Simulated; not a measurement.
# Resistivity from frozen vibrations: Cu(111) with 4 thermally displaced layers, 2x2

Wanted: the phonon-limited resistivity of Cu at 80 K by the Landauer route. The measured value for the pure metal at this temperature is 0.215 µΩ cm (CRC Handbook of Chemistry and Physics, 84th ed., 2003, Electrical Resistivity of Pure Metals).

Program: an electronic-structure code. Level of theory: plane-wave DFT, PBE, PAW files; ballistic transport by layer matching (Landauer), zero bias; PAW set soft_1. Results are calculated unless marked as measured.

### 1. The structure

The cell holds 40 atoms: 40 Cu. Cell: a = 5.112 Å, b = 5.112 Å, c = 20.923 Å, α = 93.5°, β = 86.5°, γ = 120.0°. It derives from Cu. Regions: lead, 24 atoms (24 Cu); scattering region, 16 atoms (16 Cu). The structure is stacked along c, and the current runs across the ab planes.

### 2. With 4 displaced layers

Each atom of 4 layers is moved at random, by amounts drawn from a normal law 0.0473 Å wide in each direction from the Debye model (343 K) at 80 K. The layers about the cell's end stay perfect and serve as the lead. Disorder leaves little or no symmetry, which makes such runs dear. Energies from -0.05 to 0.05 eV in steps of 0.05 eV are too few for the program's thermal sum, so it prints no conductance; for a metal the transmission near the Fermi level serves, at a fraction of the cost.

input.yaml

```yaml
crystal:
  lattice:
    - [5.1123254594, 0.0, 0.0]
    - [-2.5561627297, 4.4274037203, 0.0]
    - [1.2780813649, -0.73790062, 20.8709812911]
  atoms:
    - { symbol: Cu, position: [0.9916666667, 0.0083333333, 0.05] }
    - { symbol: Cu, position: [0.9916666667, 0.5083333333, 0.05] }
    - { symbol: Cu, position: [0.4916666667, 0.0083333333, 0.05] }
    - { symbol: Cu, position: [0.4916666667, 0.5083333333, 0.05] }
    - { symbol: Cu, position: [0.1416666667, 0.3583333333, 0.15] }
    - { symbol: Cu, position: [0.1416666667, 0.8583333333, 0.15] }
    - { symbol: Cu, position: [0.6416666667, 0.3583333333, 0.15] }
    - { symbol: Cu, position: [0.6416666667, 0.8583333333, 0.15] }
    - { symbol: Cu, position: [0.2916666667, 0.2083333333, 0.25] }
    - { symbol: Cu, position: [0.2916666667, 0.7083333333, 0.25] }
    - { symbol: Cu, position: [0.7916666667, 0.2083333333, 0.25] }
    - { symbol: Cu, position: [0.7916666667, 0.7083333333, 0.25] }
    - { symbol: Cu, position: [0.9469148539, 0.0697969632, 0.3516817048] }
    - { symbol: Cu, position: [0.9574770223, 0.5751825236, 0.347266148] }
    - { symbol: Cu, position: [0.4288441263, 0.0441746251, 0.3497556489] }
    - { symbol: Cu, position: [0.4506083629, 0.5582861273, 0.3511245104] }
    - { symbol: Cu, position: [0.0751058568, 0.4095626795, 0.447943319] }
    - { symbol: Cu, position: [0.1124844277, 0.9181726203, 0.4521528459] }
    - { symbol: Cu, position: [0.594158173, 0.4151335246, 0.4514919018] }
    - { symbol: Cu, position: [0.585863138, 0.9029730126, 0.449739729] }
    - { symbol: Cu, position: [0.2329918058, 0.2518727009, 0.5493573878] }
    - { symbol: Cu, position: [0.2396223597, 0.765922189, 0.5463805447] }
    - { symbol: Cu, position: [0.7461537638, 0.251439645, 0.5487619684] }
    - { symbol: Cu, position: [0.7284833204, 0.756697771, 0.5494383764] }
    - { symbol: Cu, position: [0.8905506627, 0.1026626836, 0.6502126115] }
    - { symbol: Cu, position: [0.9109160868, 0.6124887422, 0.6486990394] }
    - { symbol: Cu, position: [0.3995775319, 0.1071808956, 0.651346733] }
    - { symbol: Cu, position: [0.3959786986, 0.603423259, 0.6456226746] }
    - { symbol: Cu, position: [0.0416666667, 0.4583333333, 0.75] }
    - { symbol: Cu, position: [0.0416666667, 0.9583333333, 0.75] }
    - { symbol: Cu, position: [0.5416666667, 0.4583333333, 0.75] }
    - { symbol: Cu, position: [0.5416666667, 0.9583333333, 0.75] }
    - { symbol: Cu, position: [0.1916666667, 0.3083333333, 0.85] }
    - { symbol: Cu, position: [0.1916666667, 0.8083333333, 0.85] }
    - { symbol: Cu, position: [0.6916666667, 0.3083333333, 0.85] }
    - { symbol: Cu, position: [0.6916666667, 0.8083333333, 0.85] }
    - { symbol: Cu, position: [0.8416666667, 0.1583333333, 0.95] }
    - { symbol: Cu, position: [0.8416666667, 0.6583333333, 0.95] }
    - { symbol: Cu, position: [0.3416666667, 0.1583333333, 0.95] }
    - { symbol: Cu, position: [0.3416666667, 0.6583333333, 0.95] }
kpoints:
  mp_grid: { grid: [5, 5, 1] }
hamiltonian:
  xc: pbe
  pseudopotentials: { kind: paw, paw: { folder: soft_1 } }
scf:
  occupations: { method: fermi_dirac, width: 0.1 }
output:
  transmission:
    leads: [[0, 4]]
    kmesh: [10, 10]
    e_range: [-0.05, 0.05]
    de: 0.05
  write_potential: true
  write_density: true
  volumetric_format: npy
  elf: true
```

Command:

```sh
$ dft run input.yaml --threads 4 --pin off --max-ram 15360MiB --backend cpu --events-out ev --progress --plain --runs-dir out
```

Numbers of over 12 decimals in the logs are rounded to 6 here.

What it wrote:

```text
Engine: dft, aarch64-unknown-linux-gnu
Pseudopotentials: kind: paw
Pseudopotential: Cu, paw, valence charge 19, recommended cutoff 420 eV (normal), soft_1/Cu.paw
Functional definition: PBE
  parameter kappa = 0.804
  parameter beta = 0.066725
  exchange = pbe_x(kappa = kappa, mu = beta*pi^2/3)
  correlation = pbe_c(beta = beta)
Crystal: 40 atoms, lattice volume = 472.401 Å³
Basis set: ecut = 420 eV, 9295 PW (Γ)
Bands: 456, of which v1, the nominal top of the filled ones, is band 380 counted from 1 (379 counted from 0)
Symmetry: 1 space group operations
Space group: P1 (ITA 1), of the structure as read, at distance tolerance 7.8e-5 Å
k-points: 13 of 25 (time reversal used)
Non-local potential: Cu, projectors of the file, l = 0: 3, l = 1: 2, l = 2: 3, l = 3: 1
PAW form: soft (Blöchl's): semilocal exchange-correlation on the pseudo side does not see the compensation charge
PAW one-centre angular grid: Cu, 590 points (default); XC on 64 Gauss nodes
Initial density: superposition of atomic densities (chi_scale 0.1, normalization cell)
Initial wavefunctions: pseudopotential atomic-orbital guess
Functional: x = pbe(κ = 0.804, μ = 0.219515), c = pbe(β = 0.066725)
SCF iter   1: F=—  HF=-265043.700199 eV  |F-HF|=—  |Δ(HF+E_count)|=         —  Δρ=2.68e-1  dr2=2.03e2  ethr=3.10e-3  ⟨swp⟩=4.9  Hψ=18444  notcnv=0  defer=13
preconditioner: auto → Kerker (q_TF=auto, 2.953 Å⁻¹)  [metal: Δε(μ)=0.006 eV  Ē_g=9.116 eV  σ=0.100 eV  W_gap=0.02  n_scr=218 (ndim 8)  ℏωp=35.8 eV  f_vac=0.000  D(μ)=23.49/eV (n_scr^D=228)]
SCF iter   2: F=—  HF=-265013.420460 eV  |F-HF|=—  |Δ(HF+E_count)|=    3.03e1  Δρ=7.37e-2  dr2=2.00e1  ethr=3.10e-3  ⟨swp⟩=2.0  Hψ=11008  notcnv=0  defer=688
SCF iter   3: F=—  HF=-265008.062809 eV  |F-HF|=—  |Δ(HF+E_count)|=    5.36e0  Δρ=4.48e-2  dr2=7.56e0  ethr=2.63e-3  ⟨swp⟩=2.0  Hψ=7041  notcnv=0  defer=700
SCF iter   4: F=—  HF=-265006.685990 eV  |F-HF|=—  |Δ(HF+E_count)|=    1.38e0  Δρ=8.79e-3  dr2=2.21e-1  ethr=9.95e-4  ⟨swp⟩=2.0  Hψ=8205  notcnv=0  defer=700
SCF iter   5: F=—  HF=-265007.022182 eV  |F-HF|=—  |Δ(HF+E_count)|=   3.36e-1  Δρ=2.36e-3  dr2=2.05e-2  ethr=2.91e-5  ⟨swp⟩=2.0  Hψ=9954  notcnv=0  defer=714
SCF iter   6: F=—  HF=-265007.034271 eV  |F-HF|=—  |Δ(HF+E_count)|=   1.21e-2  Δρ=1.37e-3  dr2=8.57e-3  ethr=2.70e-6  ⟨swp⟩=2.1  Hψ=10157  notcnv=0  defer=714
SCF iter   7: F=—  HF=-265007.033641 eV  |F-HF|=—  |Δ(HF+E_count)|=   6.30e-4  Δρ=2.54e-4  dr2=2.35e-4  ethr=1.13e-6  ⟨swp⟩=2.0  Hψ=10007  notcnv=0  defer=714
SCF iter   8: F=—  HF=-265007.033688 eV  |F-HF|=—  |Δ(HF+E_count)|=   4.64e-5  Δρ=8.56e-5  dr2=2.62e-5  ethr=3.09e-8  ⟨swp⟩=1.0  Hψ=5210  notcnv=0  defer=714
SCF iter   9: F=—  HF=-265007.033645 eV  |F-HF|=—  |Δ(HF+E_count)|=   4.30e-5  Δρ=5.03e-5  dr2=1.53e-5  ethr=3.45e-9  ⟨swp⟩=2.0  Hψ=9717  notcnv=0  defer=714
SCF iter  10: F=—  HF=-265007.033644 eV  |F-HF|=—  |Δ(HF+E_count)|=   1.33e-6  Δρ=1.10e-5  dr2=1.43e-6  ethr=2.01e-9  ⟨swp⟩=2.5  Hψ=8966  notcnv=0  defer=714
SCF iter  11: F=—  HF=-265007.033644 eV  |F-HF|=—  |Δ(HF+E_count)|=   1.04e-7  Δρ=2.59e-6  dr2=1.63e-7  ethr=1.88e-10  ⟨swp⟩=1.0  Hψ=5210  notcnv=0  defer=714
SCF iter  12: F=-265007.033644 eV  HF=-265007.033644 eV  |F-HF|=4.37e-9  |Δ(HF+E_count)|=   7.22e-9  Δρ=1.15e-6  dr2=9.58e-9  ethr=1.32e-11  ⟨swp⟩=7.1  Hψ=20473  notcnv=0
SCF 1 converged in 12 iterations: F = -265007.033644 eV  dr2 = 9.58e-9
  greatest PAW one-centre occupation: 1.000 electrons in one spin orbital (limit 2), on the Cu atom at site 25 (counted from 0), in its partial waves of l = 0
transmission: 158 of 1560 steps passed
transmission: 314 of 1560 steps passed
[...]
transmission: 1560 of 1560 steps passed
SCF converged after 12 iterations
Free energy (F): -265007.033644 eV
Harris-Foulkes:  -265007.033644 eV  (|F-HF|=4.37e-9)
Internal energy: -265006.527423 eV  (E = F + TS)
E sigma→0 (E₀):  -265006.780533 eV
Entropy (-TS):   -0.506221 eV (-12.656 meV/atom)
Fermi energy:    16.339565 eV
--- Per-component energies (eV) ---
  E_band       = -14693.329927
  E_kinetic    = 10471.852942
  E_local      = -180278.536214  (includes V_loc(G=0)·N_el)
  E_nonlocal   = 35588.773011
  E_hartree    = 76366.916012
  E_xc         = -2761.252674
  E_vxc        = -3565.589010  (∫ρ·V_xc dr)
  E_paw        = -72593.295816  (= ΣΔE_a)
  E_vpaw       = -29643.732289  (= ΣTr[D̂ρ^β])
  E_aug_tail   = 0.040801  (compensation charges beyond the density's cutoff)
  E_ewald      = -131801.025485
  E_smearing   = -0.506221  (= −TS)
  E_closure    = 0.000000  (closes the sum)
  Σ components = -265007.033644   (vs F -265007.033644, Δ=0.00e0)
--- Band table (eV; the first three rows and the last of 13) ---
  k-point 0: bands = [... 376 lower, 16.2396, 16.6636, 16.6836, 16.6898, 16.7109, 17.0183, 17.0577, 17.2589, ... 72 higher]
  k-point 1: bands = [... 376 lower, 15.9604, 16.0664, 16.0928, 16.2593, 16.4006, 16.4379, 16.4671, 16.5486, ... 72 higher]
  k-point 2: bands = [... 376 lower, 16.1352, 16.1603, 16.1815, 16.2129, 16.2842, 16.3915, 16.5223, 16.6648, ... 72 higher]
  k-point 12: bands = [... 376 lower, 15.3338, 15.9976, 16.0706, 16.3019, 16.3431, 16.6127, 16.8480, 17.6112, ... 72 higher]
--- Transmission ---
  basis      : 199 plane waves across, 30 finite elements along
  points     : 52, standing for a mesh of 10 x 10
  energies   : 3 from -0.050000 to 0.050000 eV about the Fermi level, 0.050000 eV apart; the leads are filled to 0.000000 eV, and channels, transmission and decay are at 0.000000 eV
  crystal 0  : Cu4, at the sites [0, 4], period 2.0871 Å, over 12.52 Å; its Hamiltonian steps by up to 1.8 meV
    offset         : up to 0.0000 Å between an atom of the period and one for which it stands
    channels       : 3.210000e0 a spin
    conductance    : none, the energies end too early or step too widely for 300 K: set another output.transmission.e_range or a lower de, or, where they end at an eighth of basis.ecutwfc, a higher one
  junction   : crystal 0 to crystal 0, 0.70 to 19.48 Å
    transmission   : 3.180635e0 a spin
    conductance    : none, the energies end too early or step too widely for 300 K: set another output.transmission.e_range or a lower de, or, where they end at an eighth of basis.ecutwfc, a higher one
```

The job ended after 7.8 min (4 threads of Arm Neoverse V1, shared host; peak memory 4.9 GiB).

The column dr2 measures how far the density is from self-consistency, as an energy; F and HF (Harris–Foulkes) agree once it is small.

Numbers from this step:

* free energy: -265007.0336 eV
* energy at zero smearing: -265006.7805 eV
* Fermi energy: 16.34 eV
* cell area: 22.63 Å²
* transmission per spin nearest the Fermi level: 3.181
* open channels per spin nearest the Fermi level: 3.21
* step of the lead's potential: 1.8 meV

Per spin. The transmission, zone mean stays at 3.18 for energy from -0.05 to 0.05 eV.

Per spin. The open channels, zone mean, lead stays at 3.21 for energy from -0.05 to 0.05 eV.

Transmission over k1 and k2. At 0.0000 eV from the Fermi level.

Ten even steps from '_' (2.91) to '@' (3.96):
```
__@@______@@________
____@@____@@________
______@@__@@________
____________________
@@@@@@%%______%%@@@@
____________________
__________@@__@@____
__________@@____@@__
__________@@______@@
@@________@@________
```
Columns: k1 (b1) from -0.5 to 0.4; rows upwards: k2 (b2) from -0.5 to 0.4.

Open channels over k1 and k2. At 0.0000 eV from the Fermi level.

Ten even steps from '_' (3.00) to '@' (4.00):
```
__@@______@@________
____@@____@@________
______@@__@@________
____________________
@@@@@@@@______@@@@@@
____________________
__________@@__@@____
__________@@____@@__
__________@@______@@
@@________@@________
```
Columns: k1 (b1) from -0.5 to 0.4; rows upwards: k2 (b2) from -0.5 to 0.4.

Valence density in the cb plane at fractional x = 0.947, with atoms of Cu within 0.2 Å of it. It is the smooth field of the valence electrons, not physical close to the nuclei.

Ten steps, logarithmic in the rise over the least value, from '0' (0 e/Å³) to '9' (47 e/Å³), each cell a mean:
```
00000000000024310001100000000001000366310000
00000001110001000012210001000000000366300000
01110013310000000012210000000011100133100000
01110012210012200001100000000255300000000000
00000001100147620000000000001489510000000000
00000000000279840000000000001488510001000000
00000000000268730000000000000244200133200000
00000000000024310012200000000011000366310000
00000001110001000134310011000000000366300000
01110013310000000134310011000011100133100000
01110012210012210012100000000245310000000000
00000001100036631000000000000378510000000000
00000000000159951000000000000378510001000000
00000000000158841000000000000244200133200000
```
Columns run along c (16.0 Å, from fractional 0.12 to 0.88 of the cell), rows up along b (5.1 Å). Atoms in or near the plane, at fractional coordinates: Cu at (0.35, 0.07), Cu at (0.35, 0.58), Cu at (0.65, 0.61).

ELF in the cb plane at fractional x = 0.947, with atoms of Cu within 0.2 Å of it. It is the smooth field of the valence electrons, not physical close to the nuclei.

Ten even steps from '0' (0.15) to '9' (0.62), each cell a mean:
```
22111110011000000100001100011000110011001111
10001100000100011000001100011111120000001111
00001100000211111000001100011000010000002111
00001100001100001100001111120000001100011101
10001100011001100211111111220046001211111101
21111111121019600222211111220045001100011111
22211112221016300210011111120000001000002111
22111110011000001000001100011000110011001111
10001100001100011000001100001111120000001111
00001100000211111000001100011000010000002111
00001100000100001000001111121000001100011101
10001100001001100110011111220024001211111001
21111111121008800222111112220024001100011111
22211112221005400111011111120000001000002111
```
Columns run along c (16.0 Å, from fractional 0.12 to 0.88 of the cell), rows up along b (5.1 Å). Atoms in or near the plane, at fractional coordinates: Cu at (0.35, 0.07), Cu at (0.35, 0.58), Cu at (0.65, 0.61).

Electrostatic potential energy in the cb plane at fractional x = 0.947, with atoms of Cu within 0.2 Å of it. With pseudopotentials it is smooth inside the atoms' cores, unlike the true potential.

Values in eV, 8 rows by 16 columns, each cell a mean:
```
 16  17  13  13   5   3  13   5  16  14  17  13   8 -33  10  16
 10  12   0   4  15  15  11   2  15  14  14   1  12  -6  16  16
 13  15  10  12 -10 -12  16  15  18  17  -3 -36  12  16  18  15
 17  18  18  17 -25 -23  16  16  18  17   2 -25  12  -2  15  16
 16  17  13  13   3   5   5  -5  15  12  16  13   8 -33  10  16
 10  12   0   4  15  14   2  -6  14  11  15   3  12  -6  16  16
 13  15  10  12  -6 -16  14  15  17  16   0 -35  12  16  18  15
 17  18  18  17 -20 -28  16  17  18  17   4 -23  12  -2  15  16
```
Columns run along c (16.0 Å, from fractional 0.12 to 0.88 of the cell; values clipped at the 3rd and 97th percentile), rows up along b (5.1 Å). Atoms in or near the plane, at fractional coordinates: Cu at (0.35, 0.07), Cu at (0.35, 0.58), Cu at (0.65, 0.61).

Over the solved energies the transmission per spin lies between 3.18 and 3.18, out of 3.21 channels of the lead on average (up to 3.21).

(Continued in part 2 of 2.)

[Logs are printed without paths, hosts, clocks, repeated set-up lines and the standing remarks that a program may print on its own settings, such as how far it seeks lower states.]

[Hosts, paths, dates, database ids (printed as entryN), source tags and the programs' standing remarks are cut or masked in the printed files.]
